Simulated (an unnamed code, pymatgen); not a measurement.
# CaMn2H2: how the pattern answers strain component zz

Space group P-3m1 (no. 164), a = 3.6774 Å, c = 5.1239 Å.

```csv
site,atom,x,y,z
2d,Mn,2/3,1/3,0.5386
1a,Ca,0,0,0
2d,H,2/3,1/3,0.8476
```

The structure is made up (other elements in a known structure type) and was relaxed with DFT (PBE) in that symmetry; it need not be stable.

Calculated pattern (pymatgen): kinematic powder X-ray diffraction, neutral independent atoms without anomalous dispersion, Lorentz-polarisation factor of an unpolarised beam without monochromator, no thermal factor. In this Laue class inequivalent planes fall at the same angle; a line is named by one strong member, which may differ between radiations.

Radiation: Cu Kα (mean) X-rays, λ = 1.54184 Å; lines of intensity 0.1 or more. The frame has x along a, y in the ab plane and z along c*. The series: strain component zz, fractional coordinates held.

Lines within 0.002° are merged and each list is scaled to its strongest, cut at its first lines and, in the strained lists, at 1. Unstrained pattern:

| 2θ (°) | d (Å) | I | hkl |
| --- | --- | --- | --- |
| 17.307 | 5.1239 | 36.1 | 001 |
| 28.017 | 3.1847 | 1.9 | 100 |
| 33.120 | 2.7048 | 100.0 | 011 |
| 35.025 | 2.5619 | 28.5 | 002 |
| 45.436 | 1.9962 | 7.7 | 012 |
| 49.578 | 1.8387 | 36.5 | 110 |
| 52.905 | 1.7306 | 10.6 | 111 |
| 53.663 | 1.7080 | 0.7 | 003 |
| 57.912 | 1.5924 | 0.2 | 200 |
| 60.925 | 1.5206 | 14.8 | 201 |
| 61.618 | 1.5052 | 16.6 | 013 |
| 62.139 | 1.4938 | 28.0 | 112 |
| 69.505 | 1.3524 | 2.0 | 202 |
| 74.001 | 1.2810 | 1.5 | 004 |
| 76.057 | 1.2514 | 1.4 | 113 |
| 79.651 | 1.2037 | 0.1 | 210 |
| 80.885 | 1.1884 | 4.1 | 104 |
| 82.278 | 1.1718 | 11.6 | 121 |
| 82.891 | 1.1647 | 6.5 | 203 |

Strain -0.003: cell a = 3.6774 Å, b = 3.6774 Å, c = 5.1085 Å, α = 90.00°, β = 90.00°, γ = 120.00°; space group P-3m1.

| 2θ (°) | I | hkl |
| --- | --- | --- |
| 17.359 | 35.9 | 001 |
| 28.017 | 1.9 | 100 |
| 33.148 | 100.0 | 011 |
| 35.134 | 28.4 | 002 |
| 45.523 | 7.7 | 012 |
| 49.578 | 36.6 | 110 |
| 52.924 | 10.6 | 111 |
| 60.943 | 14.8 | 201 |
| 61.778 | 16.4 | 013 |
| 62.210 | 28.0 | 112 |
| 69.572 | 2.0 | 202 |
| 74.261 | 1.4 | 004 |
| 76.202 | 1.4 | 113 |
| 81.138 | 4.1 | 104 |
| 82.294 | 11.6 | 121 |
| 83.033 | 6.5 | 203 |

Strain -0.015: cell a = 3.6774 Å, b = 3.6774 Å, c = 5.0470 Å, α = 90.00°, β = 90.00°, γ = 120.00°; space group P-3m1.

```csv
2θ (°),I,hkl
17.572,35.3,001
28.017,1.9,100
33.265,100.0,011
35.576,27.6,002
45.881,7.6,012
49.578,36.9,110
53.004,10.7,111
61.016,14.9,201
62.430,16.0,013
62.499,27.8,112
69.845,2.0,202
75.322,1.4,004
76.794,1.4,113
82.172,4.0,104
82.359,11.7,121
83.612,6.5,203
```

At strain -0.015, 011 at 33.120° moves to 33.265°; 110 at 49.578° hardly moves; 001 at 17.307° moves to 17.572°; 002 at 35.025° moves to 35.576°. The space group is kept, so lines move without splitting. A line shifts by Δ(2θ) = −2 tan θ Δd/d, more at high angle for equal Δd/d.

**Question.** Another member of the series gives these lines. What strain (same component and sign)?

```csv
2θ (°),I
17.447,35.6
28.017,1.9
33.196,100.0
35.316,28.1
45.671,7.6
49.578,36.7
52.957,10.6
60.973,14.9
62.047,16.3
62.329,27.9
69.684,2.0
74.699,1.4
76.447,1.4
81.565,4.0
82.321,11.6
83.272,6.5
```

The line 004 stands at 74.261° for -0.003 and 75.322° for -0.015. Here it is at 74.699°, which interpolates to -0.0080. Strain -0.008; cell a = 3.6774 Å, b = 3.6774 Å, c = 5.0829 Å, α = 90.00°, β = 90.00°, γ = 120.00°.

Wall times in the study that this comes from, which may hold more runs than are used here (CaMn2H2), all on 4 threads of Arm Neoverse V1, shared host:

| program | run | level | atoms | k-mesh | cutoff | runs | wall time |
| --- | --- | --- | --- | --- | --- | --- | --- |
| pymatgen | X-ray powder pattern | – | – | – | – | 4 | 1.5 to 1.6 s each |
| unnamed code | cell relaxation | PBE, spin-polarised | 5 | 7×7×6 | 420 eV | 1 | 33 s |

[Logs are printed without paths, hosts, clocks, repeated set-up lines and the standing remarks that a program may print on its own settings, such as how far it seeks lower states.]

[A formula made up here can match a known compound.]
